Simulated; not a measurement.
# Li on Ni(111): change of the work function

How does Li on the top site change the work function of Ni(111) as the layer fills?

Main program and level: unnamed code; plane-wave DFT, LDA, built-in PAW, in the first sound run; inputs show where later runs differ.

This is a report of a sequence of runs, with most program output left out.

### 1. The starting structure

The cell holds 4 atoms: 4 Ni. Cell: a = 2.489 Å, b = 2.489 Å, c = 24.097 Å, α = 90.0°, β = 90.0°, γ = 60.0°. Vacuum lies along c.

### 2. The clean slab

The bare slab comes first, as the zero from which every change is counted. The two lowest layers are held at bulk places and the upper ones relax. The dipole correction removes the false field that a one-sided slab makes across the periodic vacuum, so each face gets a flat vacuum level of its own.

File input.yaml:

```yaml
crystal:
  lattice:
    - [2.4890158698, 0.0, 0.0]
    - [1.2445079349, 2.1555509736, 0.0]
    - [0.0, 0.0, 24.0968188426]
  atoms:
    - { symbol: Ni, position: [0.0, 0.0, 0.3734932839], spin: 0.7 }
    - { symbol: Ni, position: [0.3333333333, 0.3333333333, 0.4578310946], spin: 0.7 }
    - { symbol: Ni, position: [0.6666666667, 0.6666666667, 0.5421689054], spin: 0.7 }
    - { symbol: Ni, position: [0.0, 0.0, 0.6265067161], spin: 0.7 }
magnetization:
  spin_polarized: true
kpoints:
  mp_grid: { grid: [14, 14, 1] }
hamiltonian:
  xc: lda
scf:
  occupations: { method: fermi_dirac, width: 0.1 }
  convergence: { dr2_threshold: 1.0e-08 }
efield:
  axis: 3
  dipole_correction: true
  ramp_position: 0.97
  ramp_width: 0.06
relax:
  f_tol: 0.02
  max_steps: 60
  constraints: [{ sites: [0, 1] }]
output:
  write_potential: true
  write_density: true
  volumetric_format: npy
```

On the command line:

```bash
dft run input.yaml --threads 4 --pin off --max-ram 12288MiB --backend cpu --events-out ev --progress --plain --runs-dir out
```

Elapsed: 57 s, on 4 threads of Arm Neoverse V1, shared host; peak memory 0.51 GiB.

The steps of the relaxation:

```
step  energy less that of the first step (eV)  largest force component (eV/Å)
   1                                   0.0000                          0.7087
   2                                  -0.0536                          0.4305
   3                                  -0.0786                          0.0774
   4                                  -0.0793                          0.0007
```

Forces are held to the 6 operations that the run works with; a distortion that breaks them can't arise in this run.

The atoms that moved most (Å):

```
atom     dx     dy      dz  length
 Ni4  0.000  0.000  -0.222   0.222
 Ni3  0.000  0.000  -0.103   0.103
```

The relaxed structure:

```xyz
4
Lattice="2.4890 0.0000 0.0000 1.2445 2.1556 0.0000 0.0000 0.0000 24.0968" Properties=species:S:1:pos:R:3
Ni    0.0000    0.0000    9.0000
Ni    1.2445    0.7185   11.0323
Ni    2.4890    1.4370   12.9614
Ni    0.0000    0.0000   14.8746
```

Numbers from this step:

```yaml
energy_at_zero_smearing: -23091.6788 eV
total_moment: 2.508 μB
site_moments: 0.6499, 0.6608, 0.6619, 0.6565 μB
work_function_upper_face: 5.425 eV
work_function_lower_face: 5.465 eV
dipole_along_the_normal: 0.001176 e·Å
step_between_the_vacuum_levels: -0.03965 eV
```

Running mean over 2.032 Å of the planar mean; the ramp of the sawtooth is left out. The electron's electrostatic potential energy less the Fermi level by z:

```
z (Å)  electron's electrostatic potential energy less the Fermi level (eV)
    3                                                                 5.47
    4                                                                 5.46
    5                                                                 5.46
    6                                                                 5.42
    7                                                                 4.80
    8                                                                -2.88
    9                                                                -9.83
   10                                                                -10.1
   11                                                                -10.3
   12                                                                -11.4
   13                                                                -10.5
   14                                                                -11.5
   15                                                                -9.81
   16                                                                -1.36
   17                                                                 4.94
   18                                                                 5.39
   19                                                                 5.42
   20                                                                 5.42
   21                                                                 5.42
```

Site moment by atom:

```
atom  site moment (μB)
 Ni1             0.650
 Ni2             0.661
 Ni3             0.662
 Ni4             0.656
```

The relaxation took 4 steps and lowered the energy by 0.079 eV; the largest force on the free atoms ends at 7.2e-4 eV/Å.

The work function of the upper face is 5.43 eV.

### 3. The covered slab, k-mesh 7×7×1, coverage 0.25 ML

System of this step: Li/Ni(111). The cell holds 17 atoms: 16 Ni and 1 Li. Cell: a = 4.978 Å, b = 4.978 Å, c = 26.521 Å, α = 90.0°, β = 90.0°, γ = 60.0°. Vacuum lies along c.

The clean slab as it ended is repeated in the plane and the adsorbate is set on one face; the cell's size fixes the coverage, and the k-mesh shrinks with it to keep the sampling density about even. Adsorbate and upper layers relax, since the dipole depends on the height.

File input.yaml:

```yaml
crystal:
  lattice:
    - [4.9780317395, 0.0, 0.0]
    - [2.4890158698, 4.3111019473, 0.0]
    - [0.0, 0.0, 26.5205661437]
  atoms:
    - { symbol: Ni, position: [0.0, 0.0, 0.3393592713], spin: 0.65 }
    - { symbol: Ni, position: [0.1666666667, 0.1666666667, 0.4159893453], spin: 0.66 }
    - { symbol: Ni, position: [0.3333333333, 0.3333333333, 0.4887317574], spin: 0.66 }
    - { symbol: Ni, position: [0.0, 0.0, 0.560869103], spin: 0.66 }
    - { symbol: Ni, position: [0.0, 0.5, 0.3393592713], spin: 0.65 }
    - { symbol: Ni, position: [0.1666666667, 0.6666666667, 0.4159893453], spin: 0.66 }
    - { symbol: Ni, position: [0.3333333333, 0.8333333333, 0.4887317574], spin: 0.66 }
    - { symbol: Ni, position: [0.0, 0.5, 0.560869103], spin: 0.66 }
    - { symbol: Ni, position: [0.5, 0.0, 0.3393592713], spin: 0.65 }
    - { symbol: Ni, position: [0.6666666667, 0.1666666667, 0.4159893453], spin: 0.66 }
    - { symbol: Ni, position: [0.8333333333, 0.3333333333, 0.4887317574], spin: 0.66 }
    - { symbol: Ni, position: [0.5, 0.0, 0.560869103], spin: 0.66 }
    - { symbol: Ni, position: [0.5, 0.5, 0.3393592713], spin: 0.65 }
    - { symbol: Ni, position: [0.6666666667, 0.6666666667, 0.4159893453], spin: 0.66 }
    - { symbol: Ni, position: [0.8333333333, 0.8333333333, 0.4887317574], spin: 0.66 }
    - { symbol: Ni, position: [0.5, 0.5, 0.560869103], spin: 0.66 }
    - { symbol: Li, position: [0.0, 0.0, 0.6606407287] }
magnetization:
  spin_polarized: true
kpoints:
  mp_grid: { grid: [7, 7, 1] }
hamiltonian:
  xc: lda
scf:
  occupations: { method: fermi_dirac, width: 0.1 }
  convergence: { dr2_threshold: 1.0e-08 }
efield:
  axis: 3
  dipole_correction: true
  ramp_position: 0.97
  ramp_width: 0.06
relax:
  f_tol: 0.02
  max_steps: 60
  constraints: [{ sites: [0, 1, 4, 5, 8, 9, 12, 13] }]
output:
  bader: true
  dos: { projected: true, e_range: [-8, 4] }
  write_potential: true
  write_density: true
  volumetric_format: npy
  elf: true
```

Elapsed: 12 min, on 4 threads; peak memory 3 GiB; 45 min of CPU time.

Step by step:

```
step  energy less that of the first step (eV)  largest force component (eV/Å)
   1                                   0.0000                          1.0933
   2                                  -0.2188                          0.9311
   3                                  -0.3861                          0.5184
   4                                  -0.4571                          0.1532
   5                                  -0.4603                          0.0277
   6                                  -0.4605                          0.0029
```

The run keeps the 6 symmetry operations that it works with, so distortions that break them were not tested.

The atoms that moved most (Å):

```
atom      dx      dy      dz  length
Li17   0.000   0.000  -0.612   0.612
 Ni4   0.000   0.000  -0.111   0.111
Ni16   0.004   0.002   0.058   0.058
Ni12   0.000  -0.004   0.058   0.058
 Ni8  -0.004   0.002   0.058   0.058
 Ni3   0.000   0.000   0.032   0.032
 Ni7   0.020  -0.011  -0.007   0.024
Ni11   0.000   0.023  -0.007   0.024
```

Final coordinates:

```
Ni Li
1.0
     4.97803    0.00000    0.00000
     2.48902    4.31110    0.00000
     0.00000    0.00000   26.52057
Ni Li
16 1
Direct
  0.00000 0.00000 0.33936
  0.16667 0.16667 0.41599
  0.33333 0.33333 0.48995
  0.00000 0.00000 0.55669
  0.00000 0.50000 0.33936
  0.16667 0.66667 0.41599
  0.33861 0.83069 0.48849
  0.99904 0.50048 0.56306
  0.50000 0.00000 0.33936
  0.66667 0.16667 0.41599
  0.83069 0.33861 0.48849
  0.50048 0.99904 0.56306
  0.50000 0.50000 0.33936
  0.66667 0.66667 0.41599
  0.83069 0.83069 0.48849
  0.50048 0.50048 0.56306
  0.00000 0.00000 0.63758
```

Numbers from this step:

```
energy at zero smearing        : -92569.3006 eV
total moment                   : 9.494 μB
work function, upper face      : 2.169 eV
work function, lower face      : 5.448 eV
dipole along the normal        : 0.3889 e·Å
step between the vacuum levels : -3.279 eV
```

Running mean over 2.032 Å of the planar mean; the ramp of the sawtooth is left out. Table of electron's electrostatic potential energy less the Fermi level by z:

z (Å), electron's electrostatic potential energy less the Fermi level (eV) and a bar from the least value:
```
      3.5        5.4 ##############################
      4.0        5.4 ##############################
      4.5        5.4 ##############################
      5.0        5.4 ##############################
      5.5        5.4 ##############################
      6.0        5.4 ##############################
      6.5        5.3 ##############################
      7.0        4.8 #############################
      7.5        2.6 #########################
      8.0       -2.9 ###############
      8.5       -8.1 ######
      9.0       -9.8 ###
      9.5      -10.0 ##
     10.0      -10.1 ##
     10.5      -10.1 ##
     11.0      -10.3 ##
     11.5      -10.9 #
     12.0      -11.4 
     12.5      -10.9 #
     13.0      -10.5 ##
     13.5      -11.1 #
     14.0      -11.4 
     14.5      -10.6 #
     15.0       -9.8 ###
     15.5       -7.7 #######
     16.0       -3.0 ###############
     16.5        0.8 ######################
     17.0        1.5 #######################
     17.5        1.4 #######################
     18.0        1.6 #######################
     18.5        1.9 ########################
     19.0        2.1 ########################
     19.5        2.1 ########################
     20.0        2.1 ########################
     20.5        2.2 ########################
     21.0        2.2 ########################
     21.5        2.2 ########################
     22.0        2.2 ########################
     22.5        2.2 ########################
     23.0        2.2 ########################
```

The density of states has structure finer than the step of the table below, so its rows give means over 0.5 eV, whole bins alone (the curve runs from -8 to 1.98 eV). Peaks (eV: height): total -2.20: 55.8, -1.89: 50.9, -1.62: 55.7, -1.56: 92.5, -1.41: 79.9, -1.05: 59.8, -0.54: 68.9; up -2.20: 40.1, -2.08: 32.7, -1.56: 48.7, -1.41: 38.8, -1.14: 40.5, -1.05: 33.3, -0.60: 41.7; down -1.62: 38.4, -1.56: 43.8, -1.41: 41.1, -0.93: 34.3, -0.54: 35.1, 0.00: 35.1, 0.09: 39.8.

Density of states against energy, zero at the Fermi level; means over each step; values in states/eV a cell:

```
energy (eV)  total     up   down
       -7.5   1.06  0.560  0.502
       -7.0   2.18   1.14   1.04
       -6.5   2.29   1.17   1.12
       -6.0   1.65  0.964  0.690
       -5.5   3.78   1.91   1.87
       -5.0   5.68   3.71   1.98
       -4.5   11.1   6.40   4.65
       -4.0   19.2   12.8   6.43
       -3.5   24.0   12.4   11.6
       -3.0   24.9   13.8   11.2
       -2.5   33.2   20.9   12.3
       -2.0   42.8   23.2   19.6
       -1.5   46.2   20.1   26.0
       -1.0   42.7   25.2   17.5
       -0.5   47.1   24.1   23.0
        0.0   29.2   2.66   26.5
        0.5   9.58   3.49   6.09
        1.0   6.53   2.36   4.17
        1.5   5.89   3.59   2.30
```

Projected DOS per atom over height of the atomic layer and energy from the Fermi level. Layers: Ni4 Ni4 Ni4 Ni4 Li from below.

Ten even steps from '_' (0.00 states/eV) to '@' (3.36 states/eV), each cell a mean:
```
________..
________..
..__......
::::::::__
++++++++__
@@##%%@@__
@@****%%__
@@****%%__
%%****@@__
**##**##__
==++++==__
--++==--__
::====--__
..====::__
..::::..__
__....____
__________
__________
__________
__________
__________
__________
```
Columns: height of the atomic layer (Å) from 9 to 16.9; rows upwards: energy from the Fermi level (eV) from -7.96 to 1.95.

Projected DOS per atom, spin up over height of the atomic layer and energy from the Fermi level. Layers: Ni4 Ni4 Ni4 Ni4 Li from below.

Values in states/eV, 22 rows by 5 columns, each cell a mean:
```
0.15 0.12 0.12 0.15 0.26
0.10 0.07 0.08 0.09 0.19
0.13 0.15 0.15 0.15 0.25
0.19 0.14 0.14 0.20 0.16
0.16 0.15 0.16 0.20 0.09
1.54 1.53 1.59 1.62 0.07
2.00 1.30 1.25 1.73 0.05
1.44 1.19 1.04 1.16 0.10
1.78 0.91 0.92 1.71 0.14
1.46 1.47 1.41 1.62 0.07
0.91 1.05 0.98 0.89 0.03
0.73 0.91 0.82 0.77 0.01
0.55 0.82 0.84 0.56 0.00
0.38 0.89 1.00 0.49 0.01
0.20 0.53 0.63 0.26 0.01
0.13 0.25 0.29 0.15 0.01
0.11 0.12 0.13 0.12 0.01
0.04 0.09 0.10 0.05 0.00
0.06 0.09 0.09 0.07 0.01
0.04 0.07 0.07 0.05 0.00
0.03 0.06 0.07 0.03 0.00
0.01 0.04 0.05 0.01 0.00
```
Columns: height of the atomic layer (Å) from 9 to 16.9; rows upwards: energy from the Fermi level (eV) from -7.96 to 1.95.

Projected DOS per atom, spin down over height of the atomic layer and energy from the Fermi level. Layers: Ni4 Ni4 Ni4 Ni4 Li from below.

Ten even steps from '_' (0.00 states/eV) to '@' (1.92 states/eV), each cell a mean:
```
________..
________..
..____..__
------::__
@@%%%%%%__
%%++**%%__
**++==++__
@@++++%%__
******%%__
========__
--==--==__
::====::__
..--==::__
..::--..__
__......__
__________
__________
__________
__________
__________
__________
__________
```
Columns: height of the atomic layer (Å) from 9 to 16.9; rows upwards: energy from the Fermi level (eV) from -7.96 to 1.95.

Site moment by atom:

```
atom  site moment (μB)
 Ni1             0.656
 Ni2             0.665
 Ni3             0.649
 Ni4             0.464
 Ni5             0.651
 Ni6             0.665
 Ni7             0.628
 Ni8             0.580
 Ni9             0.651
Ni10             0.665
Ni11             0.628
Ni12             0.580
Ni13             0.651
Ni14             0.657
Ni15             0.628
Ni16             0.580
Li17            -0.006
```

Spin density in the ca plane at fractional y = 0.000, with atoms of Ni and Li within 0.2 Å of it.

Ten even steps from '0' (0.0 e/Å³) to '9' (2.0 e/Å³), each cell a mean:
```
00153000000000000014100000000000000000000000
00000000000000000000000000000000000000000000
00000000000000000000000000000000000000000000
00000000000000000000000000000000000000000000
00000000000000000000000000000000000000000000
00253000000000000004400000000000000000000000
00395000000000000016610000000000000000000000
00021000000000000001100000000000000000000000
00000000000000000000000000000000000000000000
00000000000000000000000000000000000000000000
00000000000000000000000000000000000000000000
00021000000000000001000000000000000000000000
00395000000000000027200000000000000000000000
```
Columns run along c (16.0 Å, from fractional 0.30 to 0.90 of the cell), rows up along a (5.0 Å). Atoms in or near the plane, at fractional coordinates: Ni at (0.34, 0.00), Ni at (0.56, 0.00), Ni at (0.34, 0.50), Ni at (0.56, 0.50), Li at (0.64, 0.00).

ELF in the ca plane at fractional y = 0.000, with atoms of Ni and Li within 0.2 Å of it. It is the smooth field of the valence electrons, not physical close to the nuclei.

Values in units of 1e-1, 7 rows by 16 columns, each cell a mean:
```
1.9 3.5 2.3 2.1 2.2 2.2 2.7 3.2 2.0 5.1 0.1 0.2 0.1 0.0 0.0 0.0
2.3 2.2 2.1 2.1 2.1 2.0 2.3 2.4 3.2 1.1 0.7 0.4 0.1 0.0 0.0 0.0
1.9 2.8 2.2 2.0 2.2 2.0 2.3 2.8 2.2 2.4 1.3 0.4 0.1 0.0 0.0 0.0
2.1 4.8 2.5 2.5 2.4 2.7 2.8 4.7 1.8 2.0 1.1 0.4 0.1 0.0 0.0 0.0
2.0 2.3 2.1 1.9 2.1 1.9 2.2 2.3 2.6 2.5 1.3 0.4 0.1 0.0 0.0 0.0
2.2 2.2 2.1 2.0 2.1 2.0 2.2 2.4 2.8 0.7 0.4 0.3 0.1 0.0 0.0 0.0
2.0 4.4 2.4 2.4 2.3 2.5 3.1 3.9 2.3 7.6 0.1 0.2 0.1 0.0 0.0 0.0
```
Columns run along c (16.0 Å, from fractional 0.30 to 0.90 of the cell), rows up along a (5.0 Å). Atoms in or near the plane, at fractional coordinates: Ni at (0.34, 0.00), Ni at (0.56, 0.00), Ni at (0.34, 0.50), Ni at (0.56, 0.50), Li at (0.64, 0.00).

Valence density in the ca plane at fractional y = 0.000, with atoms of Ni and Li within 0.2 Å of it. It is the smooth field of the valence electrons, not physical close to the nuclei.

Ten steps, logarithmic in the rise over the least value, from '0' (0 e/Å³) to '9' (45 e/Å³), each cell a mean:
```
02687311110000111378731035300000000000000000
01343111111111111134310000000000000000000000
00111111222112221111100000000000000000000000
00111111222112221111110000000000000000000000
01343111111111111124420000000000000000000000
02687311110001111158851000000000000000000000
03798411110000111269951000000000000000000000
01565211111001111136631000000000000000000000
00122111221111211112210000000000000000000000
00111011232112321111100000000000000000000000
00122111221111211112210000000000000000000000
01565211111001111256520013100000000000000000
03798411000000011389831146400000000000000000
```
Columns run along c (16.0 Å, from fractional 0.30 to 0.90 of the cell), rows up along a (5.0 Å). Atoms in or near the plane, at fractional coordinates: Ni at (0.34, 0.00), Ni at (0.56, 0.00), Ni at (0.34, 0.50), Ni at (0.56, 0.50), Li at (0.64, 0.00).

The relaxation took 6 steps and lowered the energy by 0.46 eV; the largest force on the free atoms ends at 0.0029 eV/Å.

By hand: a sheet of dipoles makes a step −p/(ε₀A) in the electron's potential. With e/ε₀ = 180.95 V·Å, p = 0.3889 e·Å and A = 21.46 Å², that is −180.95 × (0.3889) / 21.46 = -3.279 eV, and the two vacuum levels of the run differ by -3.279 eV.

The covered face has 2.17 eV, -3.26 eV against the clean one; the bare back face has moved by -0.02 eV, a measure of how thin the slab is.

[end of part 1 of 3]

[Logs are printed without paths, hosts, clocks, repeated set-up lines and the standing remarks that a program may print on its own settings, such as how far it seeks lower states.]

[Hosts, paths, dates, database ids (printed as entryN), source tags and the programs' standing remarks are cut or masked in the printed files.]

[Maps of the electrostatic potential energy from the program leave out the sawtooth potential of an applied field or a dipole correction, so their vacuum need not be flat; planar profiles and work functions include it.]
